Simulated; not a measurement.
**Br on Pd(111): change of the work function**

Aim: the work function of Pd(111) at several coverages of Br (bridge site), and the dipole that each adsorbate carries.

Main program and level: unnamed code; plane-wave DFT, r2SCAN, built-in PAW, in the first sound run; inputs show where later runs differ.

## 1. Starting point

The cell holds 4 atoms: 4 Pd. Its edges and angles: a = 2.751 Å, b = 2.751 Å, c = 24.738 Å, α = 90.0°, β = 90.0°, γ = 60.0°. Vacuum lies along c.

## 2. The clean slab

The bare slab comes first, as the zero from which every change is counted. The two lowest layers are held at bulk places and the upper ones relax. The dipole correction removes the false field that a one-sided slab makes across the periodic vacuum, so each face gets a flat vacuum level of its own.

input.yaml

```yaml
crystal:
  lattice:
    - [2.7506453788, 0.0, 0.0]
    - [1.3753226894, 2.3821287749, 0.0]
    - [0.0, 0.0, 24.7376776414]
  atoms:
    - { symbol: Pd, position: [0.0, 0.0, 0.3638174986] }
    - { symbol: Pd, position: [0.3333333333, 0.3333333333, 0.4546058329] }
    - { symbol: Pd, position: [0.6666666667, 0.6666666667, 0.5453941671] }
    - { symbol: Pd, position: [0.0, 0.0, 0.6361825014] }
kpoints:
  mp_grid: { grid: [12, 12, 1] }
hamiltonian:
  xc: r2scan
scf:
  occupations: { method: fermi_dirac, width: 0.1 }
  convergence: { dr2_threshold: 1.0e-08 }
efield:
  axis: 3
  dipole_correction: true
  ramp_position: 0.97
  ramp_width: 0.06
relax:
  f_tol: 0.02
  max_steps: 60
  constraints: [{ sites: [0, 1] }]
output:
  write_potential: true
  write_density: true
  volumetric_format: npy
```

Launch:

```bash
$ dft run input.yaml --threads 4 --pin off --max-ram 12288MiB --backend cpu --events-out ev --progress --plain --runs-dir out
```

Numbers of over 12 decimals in the logs are rounded to 6 here.

The program printed:

```text
Engine: dft, aarch64-unknown-linux-gnu
Pseudopotentials: kind: paw
Pseudopotential: Pd, paw, valence charge 18, recommended cutoff 500 eV (meta_gga), Pd.paw
Functional definition: r2SCAN
  parameter k0 = 0.174
  parameter k1 = 0.065
  parameter a1 = 4.9479
  exchange = r2scan_x(k0 = k0, k1 = k1, a1 = a1)
  correlation = r2scan_c
Crystal: 4 atoms, lattice volume = 162.091 Å³
Basis set: ecut = 500 eV, 3991 PW (Γ), exchange–correlation on 96×96×768 points (64 copies of the dense FFT grid, shifted against one another)
Bands: 44, of which v1, the nominal top of the filled ones, is band 36 counted from 1 (35 counted from 0)
Symmetry: 6 space group operations
k-points: 19 of 144 (time reversal used)
Non-local potential: Pd, projectors of the file, l = 0: 2, l = 1: 2, l = 2: 2, l = 3: 1
PAW form: soft (Blöchl's): semilocal exchange-correlation on the pseudo side does not see the compensation charge
PAW frozen core: Pd, regenerated for the run's functional (the file was generated under x = pbe(κ = 0.804, μ = 0.219515), c = pbe(β = 0.066725))
PAW one-centre angular grid: Pd, 590 points (default); XC on 160 Gauss nodes
Initial density: superposition of atomic densities (neutral atoms: chi_scale 0, normalization atom), corrected by the library's trained network
Initial wavefunctions: pseudopotential atomic-orbital guess
Functional: x = r2scan, c = r2scan; τ floored in thin density (d = 2e-4 eV/Å³)
SCF iter   1: F=—  HF=-27941.795630 eV  |F-HF|=—  |Δ(HF+E_count)|=         —  Δρ=1.55e-2  dr2=1.03e0  dr2_τ=4.82e-2  ethr=1.77e-3  p=0.000 e·Å  D=1.49e-13 V/Å  ΔV_dip=-0.00 eV  dr2_dipole=9.02e-9  V_vac-E_F(+/−)=5.26/5.26 eV  ⟨swp⟩=8.9  Hψ=3864  notcnv=0  defer=6
efield: sawtooth ramp at fractional position 0.9700 (set: `efield.ramp_position`, or a place that a band, a saddle search or an elastic batch's reference lends), width 0.0600; the density the first Hamiltonian is built on has a dipole p = 0.000 e·Å; the dipole correction subtracts the counter field D = 1.49e-13 V/Å, which shifts the + side's vacuum level by -0.00 eV against the − side's; the planar-averaged density in the ramp window peaks in size at 8.1e-6 e/Å³
preconditioner: auto → LDOS  [metal: Δε(μ)=0.034 eV  Ē_g=7.883 eV  σ=0.100 eV  W_gap=0.09  n_scr=18 (ndim 8)  ℏωp=18.4 eV  f_vac=0.592  D(μ)=8.48/eV (n_scr^D=102)  β→1.0]
SCF iter   2: F=—  HF=-27941.869820 eV  |F-HF|=—  |Δ(HF+E_count)|=   7.42e-2  Δρ=1.30e-2  dr2=2.94e-1  dr2_τ=1.53e-2  ethr=1.43e-3  p=0.000 e·Å  D=2.53e-6 V/Å  ΔV_dip=-0.00 eV  dr2_dipole=2.66e-7  V_vac-E_F(+/−)=5.19/5.19 eV  ⟨swp⟩=2.7  Hψ=1508  notcnv=0  defer=24
SCF iter   3: F=—  HF=-27941.823432 eV  |F-HF|=—  |Δ(HF+E_count)|=   4.64e-2  Δρ=3.72e-3  dr2=1.35e-1  dr2_τ=2.87e-3  ethr=4.08e-4  p=0.000 e·Å  D=2.73e-6 V/Å  ΔV_dip=-0.00 eV  dr2_dipole=4.48e-8  V_vac-E_F(+/−)=5.22/5.22 eV  ⟨swp⟩=2.0  Hψ=1314  notcnv=0  defer=24
SCF iter   4: F=—  HF=-27941.819473 eV  |F-HF|=—  |Δ(HF+E_count)|=   3.96e-3  Δρ=2.55e-3  dr2=3.34e-2  dr2_τ=2.53e-4  ethr=1.88e-4  p=0.000 e·Å  D=3.92e-6 V/Å  ΔV_dip=-0.00 eV  dr2_dipole=9.57e-10  V_vac-E_F(+/−)=5.25/5.25 eV  ⟨swp⟩=1.9  Hψ=1081  notcnv=0  defer=24
SCF iter   5: F=—  HF=-27941.818348 eV  |F-HF|=—  |Δ(HF+E_count)|=   1.13e-3  Δρ=6.03e-4  dr2=3.83e-3  dr2_τ=5.00e-5  ethr=4.65e-5  p=0.000 e·Å  D=3.21e-6 V/Å  ΔV_dip=-0.00 eV  dr2_dipole=1.42e-9  V_vac-E_F(+/−)=5.23/5.23 eV  ⟨swp⟩=1.9  Hψ=984  notcnv=0  defer=24
SCF iter   6: F=—  HF=-27941.818247 eV  |F-HF|=—  |Δ(HF+E_count)|=   1.00e-4  Δρ=1.71e-4  dr2=6.37e-5  dr2_τ=2.52e-6  ethr=5.32e-6  p=0.000 e·Å  D=1.47e-6 V/Å  ΔV_dip=-0.00 eV  dr2_dipole=9.49e-10  V_vac-E_F(+/−)=5.24/5.24 eV  ⟨swp⟩=1.7  Hψ=1013  notcnv=0  defer=24
SCF iter   7: F=—  HF=-27941.818274 eV  |F-HF|=—  |Δ(HF+E_count)|=   2.72e-5  Δρ=6.76e-5  dr2=7.73e-6  dr2_τ=7.58e-7  ethr=8.85e-8  p=0.000 e·Å  D=3.83e-7 V/Å  ΔV_dip=-0.00 eV  dr2_dipole=7.08e-11  V_vac-E_F(+/−)=5.24/5.24 eV  ⟨swp⟩=2.5  Hψ=1543  notcnv=0  defer=24
SCF iter   8: F=—  HF=-27941.818449 eV  |F-HF|=—  |Δ(HF+E_count)|=   1.75e-4  Δρ=2.88e-5  dr2=1.26e-6  dr2_τ=7.78e-8  ethr=1.07e-8  p=0.000 e·Å  D=5.18e-8 V/Å  ΔV_dip=-0.00 eV  dr2_dipole=8.07e-12  V_vac-E_F(+/−)=5.24/5.24 eV  ⟨swp⟩=2.2  Hψ=1267  notcnv=0  defer=24
SCF iter   9: F=—  HF=-27941.818449 eV  |F-HF|=—  |Δ(HF+E_count)|=   1.19e-7  Δρ=5.97e-6  dr2=1.35e-7  dr2_τ=1.47e-8  ethr=1.75e-9  p=0.000 e·Å  D=2.01e-9 V/Å  ΔV_dip=-0.00 eV  dr2_dipole=3.91e-12  V_vac-E_F(+/−)=5.24/5.24 eV  ⟨swp⟩=2.6  Hψ=1543  notcnv=0  defer=24
SCF iter  10: F=—  HF=-27941.818449 eV  |F-HF|=—  |Δ(HF+E_count)|=   3.85e-9  Δρ=2.69e-6  dr2=1.69e-8  dr2_τ=7.08e-10  ethr=1.87e-10  p=0.000 e·Å  D=8.02e-9 V/Å  ΔV_dip=-0.00 eV  dr2_dipole=1.17e-12  V_vac-E_F(+/−)=5.24/5.24 eV  ⟨swp⟩=2.6  Hψ=1399  notcnv=0  defer=24
SCF iter  11: F=-27941.818449 eV  HF=-27941.818449 eV  |F-HF|=3.78e-9  |Δ(HF+E_count)|=   3.37e-9  Δρ=6.06e-7  dr2=8.09e-10  dr2_τ=3.50e-11  ethr=1.39e-11  p=0.000 e·Å  D=3.71e-9 V/Å  ΔV_dip=-0.00 eV  dr2_dipole=1.15e-13  V_vac-E_F(+/−)=5.24/5.24 eV  ⟨swp⟩=9.4  Hψ=5523  notcnv=0
SCF 1 converged in 11 iterations: F = -27941.818449 eV  dr2 = 8.09e-10
  greatest PAW one-centre occupation: 1.003 electrons in one spin orbital (limit 2), on the Pd atom at site 0 (counted from 0), in its partial waves of l = 0
relax step   1: F+E_penalty+E_count = -27941.81844888 eV  Δ(F+E_penalty+E_count) = +0.000e0 eV  max|allowed force component| = 1.260e-1 eV/Å  Δτ_max = 0.0000 Å  (11 SCF iters, accepted)
Initial density: handed on by an earlier stage of this run
Initial wavefunctions: those handed on with the density
iter 1 solved again at ethr=3.83e-5 eV; its pass at ethr=3.10e-3 eV (dr2=2.76e-2 eV) is discarded
SCF iter   1: F=—  HF=-27941.677203 eV  |F-HF|=—  |Δ(HF+E_count)|=         —  Δρ=3.27e-3  dr2=3.26e-2  dr2_τ=2.00e-1  ethr=3.83e-5  p=-0.000 e·Å  D=-2.45e-7 V/Å  ΔV_dip=0.00 eV  dr2_dipole=1.23e-2  V_vac-E_F(+/−)=5.25/5.25 eV  ⟨swp⟩=2.0  Hψ=2792  notcnv=0  defer=25
efield: sawtooth ramp at fractional position 0.9700 (set: `efield.ramp_position`, or a place that a band, a saddle search or an elastic batch's reference lends), width 0.0600; the density the first Hamiltonian is built on has a dipole p = -0.000 e·Å; the dipole correction subtracts the counter field D = -2.45e-7 V/Å, which shifts the + side's vacuum level by +0.00 eV against the − side's; the planar-averaged density in the ramp window peaks in size at 6.0e-7 e/Å³
preconditioner: auto → LDOS  [metal: Δε(μ)=0.016 eV  Ē_g=7.833 eV  σ=0.100 eV  W_gap=0.04  n_scr=18 (ndim 8)  ℏωp=18.4 eV  f_vac=0.591  D(μ)=8.42/eV (n_scr^D=102)  β→1.0]
[...]
SCF iter   8: F=—  HF=-27941.820027 eV  |F-HF|=—  |Δ(HF+E_count)|=   2.23e-8  Δρ=1.86e-6  dr2=1.96e-8  dr2_τ=4.00e-10  ethr=1.39e-11  p=-0.000 e·Å  D=-3.02e-4 V/Å  ΔV_dip=0.01 eV  dr2_dipole=4.47e-9  V_vac-E_F(+/−)=5.25/5.24 eV  ⟨swp⟩=10.1  Hψ=5896  notcnv=0
SCF iter   9: F=-27941.820027 eV  HF=-27941.820027 eV  |F-HF|=5.17e-10  |Δ(HF+E_count)|=   7.29e-9  Δρ=6.87e-7  dr2=3.75e-9  dr2_τ=3.67e-11  ethr=1.39e-11  p=-0.000 e·Å  D=-3.02e-4 V/Å  ΔV_dip=0.01 eV  dr2_dipole=8.43e-10  V_vac-E_F(+/−)=5.25/5.24 eV  ⟨swp⟩=9.0  Hψ=5082  notcnv=0
SCF 3 converged in 9 iterations: F = -27941.820027 eV  dr2 = 3.75e-9
relax step   3: F+E_penalty+E_count = -27941.82002695 eV  Δ(F+E_penalty+E_count) = -2.909e-4 eV  max|allowed force component| = 1.655e-3 eV/Å  Δτ_max = 0.0122 Å  (9 SCF iters, accepted)
NSCF: frozen V_eff on 19 k-points
the band table was solved once a step of the walk had ended and its energy, with any forces and stress, was formed, with the checks that follow a solve (4898 applications of the Hamiltonian). They found nothing against the state; the energy, forces and stress were not computed again (output.eigenvalues in the input reference)
iter 1 solved again at ethr=5.07e-12 eV; its pass at ethr=3.10e-3 eV (dr2=3.65e-9 eV) is discarded
SCF iter   1: F=—  HF=-27941.820027 eV  |F-HF|=—  |Δ(HF+E_count)|=         —  Δρ=6.87e-7  dr2=3.75e-9  dr2_τ=3.68e-11  ethr=5.07e-12  p=-0.000 e·Å  D=-3.02e-4 V/Å  ΔV_dip=0.01 eV  dr2_dipole=8.43e-10  V_vac-E_F(+/−)=5.25/5.24 eV  ⟨swp⟩=1.1  Hψ=3089  notcnv=0
efield: sawtooth ramp at fractional position 0.9700 (kept from the solve that this one continues, or follows in the run), width 0.0600; the density the first Hamiltonian is built on has a dipole p = -0.000 e·Å; the dipole correction subtracts the counter field D = -3.02e-4 V/Å, which shifts the + side's vacuum level by +0.01 eV against the − side's; the planar-averaged density in the ramp window peaks in size at 4.1e-7 e/Å³
preconditioner: auto → LDOS  [metal: Δε(μ)=0.013 eV  Ē_g=7.826 eV  σ=0.100 eV  W_gap=0.03  n_scr=18 (ndim 8)  ℏωp=18.4 eV  f_vac=0.591  D(μ)=8.45/eV (n_scr^D=102)  β→1.0]
iter 2 met the thresholds in force, and the SCF goes on: an eigenvalue changes by 7.91 meV, over its tolerance of 3.16 meV (output.eigenvalues, Limitations)
SCF iter   2: F=-27941.820027 eV  HF=-27941.820027 eV  |F-HF|=9.46e-11  |Δ(HF+E_count)|=   1.88e-9  Δρ=7.18e-7  dr2=1.91e-9  dr2_τ=5.62e-11  ethr=5.07e-12  p=-0.000 e·Å  D=-3.02e-4 V/Å  ΔV_dip=0.01 eV  dr2_dipole=3.75e-11  V_vac-E_F(+/−)=5.25/5.24 eV  ⟨swp⟩=9.3  Hψ=5236  notcnv=0
iter 3 met the thresholds in force, and the SCF goes on: an eigenvalue changes by 7.09 meV, over its tolerance of 3.16 meV (output.eigenvalues, Limitations)
SCF iter   3: F=-27941.820027 eV  HF=-27941.820027 eV  |F-HF|=7.35e-10  |Δ(HF+E_count)|=  2.58e-10  Δρ=2.70e-7  dr2=4.95e-10  dr2_τ=1.47e-11  ethr=2.65e-12  p=-0.000 e·Å  D=-3.02e-4 V/Å  ΔV_dip=0.01 eV  dr2_dipole=7.28e-11  V_vac-E_F(+/−)=5.25/5.24 eV  ⟨swp⟩=6.8  Hψ=5022  notcnv=0
Mixer restart at iter 3: flushing history
SCF iter   4: F=-27941.820023 eV  HF=-27941.820027 eV  |F-HF|=4.30e-6  |Δ(HF+E_count)|=   3.22e-8  Δρ=1.19e-5  dr2=3.09e-6  dr2_τ=1.68e-8  ethr=1.00e-12  p=-0.000 e·Å  D=-2.90e-4 V/Å  ΔV_dip=0.01 eV  dr2_dipole=1.24e-6  V_vac-E_F(+/−)=5.25/5.24 eV  ⟨swp⟩=3.3  Hψ=1725  notcnv=0  κ⁻¹=1.0e0(r=1)
SCF iter   5: F=-27941.820027 eV  HF=-27941.820027 eV  |F-HF|=2.06e-7  |Δ(HF+E_count)|=   2.70e-8  Δρ=4.04e-6  dr2=1.82e-7  dr2_τ=1.93e-9  ethr=1.00e-12  p=-0.000 e·Å  D=-3.02e-4 V/Å  ΔV_dip=0.01 eV  dr2_dipole=2.75e-8  V_vac-E_F(+/−)=5.25/5.24 eV  ⟨swp⟩=2.4  Hψ=1279  notcnv=0  κ⁻¹=5.7e-3(r=2)
SCF iter   6: F=-27941.820027 eV  HF=-27941.820027 eV  |F-HF|=1.49e-8  |Δ(HF+E_count)|=   3.33e-9  Δρ=1.46e-6  dr2=1.50e-8  dr2_τ=2.53e-10  ethr=1.00e-12  p=-0.000 e·Å  D=-3.01e-4 V/Å  ΔV_dip=0.01 eV  dr2_dipole=4.95e-10  V_vac-E_F(+/−)=5.25/5.24 eV  ⟨swp⟩=2.3  Hψ=1224  notcnv=0  κ⁻¹=3.1e-4(r=3)
SCF iter   7: F=-27941.820027 eV  HF=-27941.820027 eV  |F-HF|=5.56e-9  |Δ(HF+E_count)|=  3.20e-10  Δρ=1.10e-6  dr2=5.87e-9  dr2_τ=1.42e-10  ethr=1.00e-12  p=-0.000 e·Å  D=-3.03e-4 V/Å  ΔV_dip=0.01 eV  dr2_dipole=1.16e-11  V_vac-E_F(+/−)=5.25/5.24 eV  ⟨swp⟩=7.1  Hψ=5123  notcnv=0
SCF 4 converged in 7 iterations: F = -27941.820027 eV  dr2 = 5.87e-9
NSCF: frozen V_eff on 19 k-points
the band table was solved once a step of the walk had ended and its energy, with any forces and stress, was formed, with the checks that follow a solve (3733 applications of the Hamiltonian). They found nothing against the state; the energy, forces and stress were not computed again (output.eigenvalues in the input reference)
WARN: The output density's exchange-correlation potential varies sharply where the density is thin. Do not read a vacuum level from v_tot or v_xc, or from such a field of the output density. On a cell that repeats whose density bears no net charge and no dipole along the vacuum's axis use v_es (v_loc + v_h of the components); under efield.dipole_correction with no amplitude use v_es + v_field, which holds any externa [...]
SCF converged after 7 iterations
an eigenvalue changed by more than its tolerance at an iteration that met the thresholds in force, so the SCF went on 2 times, its first undamped step at iteration 3: the last check found none over its tolerance
Free energy (F): -27941.820027 eV
Harris-Foulkes:  -27941.820027 eV  (|F-HF|=5.56e-9)
Internal energy: -27941.552876 eV  (E = F + TS)
E sigma→0 (E₀):  -27941.686451 eV
Entropy (-TS):   -0.267151 eV (-66.788 meV/atom)
Fermi energy:    3.798105 eV
Dipole field:    D = -0.000298 V/Å  (p = -0.000267 e·Å, saw-weighted, corrected)
Work function:   Φ+ = 5.2465 eV   Φ− = 5.2392 eV
Levels:          The Fermi level and band energies are counted from a zero that moves with the ramp; work functions are not
--- Per-component energies (eV) ---
  E_band       = -1739.964825
  E_kinetic    = 2060.300622
  E_local      = -129324.138518  (includes V_loc(G=0)·N_el)
  E_nonlocal   = 872.026417
  E_hartree    = 63451.360752
  E_xc         = -638.931832
  E_vxc        = -927.006222  (∫ρ·V_xc dr)
  E_paw        = -15089.236247  (= ΣΔE_a)
  E_vpaw       = -1392.395631  (= ΣTr[D̂ρ^β])
  E_aug_tail   = 0.000438  (compensation charges beyond the density's cutoff)
  E_vtau       = 68.515352  (kinetic-family band-sum trace: ∫τ·v_τ [+ j·A + Jᵃ·Aᵃ] dr)
  E_efield     = 0.000000  (sawtooth field / dipole correction)
  E_vefield    = 0.000189  (∫n·V_field dr)
  E_ewald      = 50728.873840
  E_core_change = -1.808346  (= ΣΔE_core)
  E_smearing   = -0.267151  (= −TS)
  E_closure    = 0.000000  (closes the sum)
  Σ components = -27941.820027   (vs F -27941.820027, Δ=0.00e0)
--- Forces (eV/Å), atoms counted from 1 ---
  atom   1  Pd     0.00000000    -0.00000000    -0.12539646
  atom   2  Pd     0.00000000    -0.00000000     0.12483089
  atom   3  Pd    -0.00000000     0.00000000    -0.00104445
  atom   4  Pd    -0.00000000     0.00000000     0.00160425
  max |Σ_I F_I| component: 5.77e-6 eV/Å
--- Band table (eV; the first three rows and the last of 19) ---
  k-point 0: bands = [... 32 lower, 2.5180, 2.7834, 2.7834, 3.3286, 3.3286, 3.6833, 3.6833, 4.3815, ... 4 higher]
  k-point 1: bands = [... 32 lower, 2.4508, 2.7927, 2.8492, 3.0044, 3.3252, 3.4798, 3.6921, 4.9628, ... 4 higher]
  k-point 2: bands = [... 32 lower, 2.3644, 2.3958, 2.7851, 2.7976, 3.3123, 3.7127, 4.0207, 5.9527, ... 4 higher]
  k-point 18: bands = [... 32 lower, 3.2417, 3.5026, 3.5491, 3.5542, 10.5223, 10.7095, 10.7136, 11.4430, ... 4 higher]
--- Relaxed structure (3 steps of the walk, 3 accepted, 0 SCFs on fresh bases) ---
  F+E_penalty+E_count = -27941.82002695 eV   max|allowed force component| = 1.655e-3 eV/Å
  atoms:
    - { symbol: Pd, position: [0.0, 0.0, 0.3638174986] }
    - { symbol: Pd, position: [0.333333, 0.333333, 0.454606] }
    - { symbol: Pd, position: [0.666667, 0.666667, 0.545628] }
    - { symbol: Pd, position: [0, 0, 0.637375] }
```

The job ended after 35 s (4 threads of Arm Neoverse V1, shared host; peak memory 0.94 GiB).

Step by step:

```csv
step,energy less that of the first step (eV),largest force component (eV/Å)
1,0.0000,0.1260
2,-0.0013,0.0533
3,-0.0016,0.0017
```

Forces are held to the 6 operations that the run works with; a distortion that breaks them can't arise in this run.

The atoms that moved most (Å):

```csv
atom,dx,dy,dz,length
Pd4,0.000,0.000,0.029,0.029
Pd3,0.000,0.000,0.006,0.006
```

The relaxed structure:

```xyz
4
Lattice="2.7506 0.0000 0.0000 1.3753 2.3821 0.0000 0.0000 0.0000 24.7377" Properties=species:S:1:pos:R:3
Pd    0.0000    0.0000    9.0000
Pd    1.3753    0.7940   11.2459
Pd    2.7506    1.5881   13.4976
Pd    0.0000    0.0000   15.7672
```

Numbers from this step:

```yaml
energy_at_zero_smearing: -27941.6865 eV
work_function_upper_face: 5.247 eV
dipole_along_the_normal: -2.67e-4 e·Å
```

Running mean over 2.246 Å of the planar mean; the ramp of the sawtooth is left out. Electron's electrostatic potential energy less the Fermi level against z:

```csv
z (Å),electron's electrostatic potential energy less the Fermi level (eV)
3.0,5.24
3.5,5.24
4.0,5.24
4.5,5.24
5.0,5.24
5.5,5.23
6.0,5.19
6.5,5.04
7.0,4.41
7.5,1.86
8.0,-2.98
8.5,-6.86
9.0,-8.04
9.5,-8.21
10.0,-8.27
10.5,-8.31
11.0,-8.37
11.5,-8.40
12.0,-8.37
12.5,-8.36
13.0,-8.38
13.5,-8.37
14.0,-8.21
14.5,-8.04
15.0,-8.05
15.5,-8.10
16.0,-7.72
16.5,-5.38
17.0,-0.575
17.5,3.42
18.0,4.82
18.5,5.14
19.0,5.22
19.5,5.24
20.0,5.24
20.5,5.25
21.0,5.25
21.5,5.25
```

The relaxation took 3 steps and lowered the energy by 0.0016 eV; the largest force on the free atoms ends at 0.0017 eV/Å.

The work function of the upper face is 5.25 eV.

(Part 1 of 5 ends here.)

[Logs are printed without paths, hosts, clocks, repeated set-up lines and the standing remarks that a program may print on its own settings, such as how far it seeks lower states.]

[Hosts, paths, dates, database ids (printed as entryN), source tags and the programs' standing remarks are cut or masked in the printed files.]

[Maps of the electrostatic potential energy from the program leave out the sawtooth potential of an applied field or a dipole correction, so their vacuum need not be flat; planar profiles and work functions include it.]
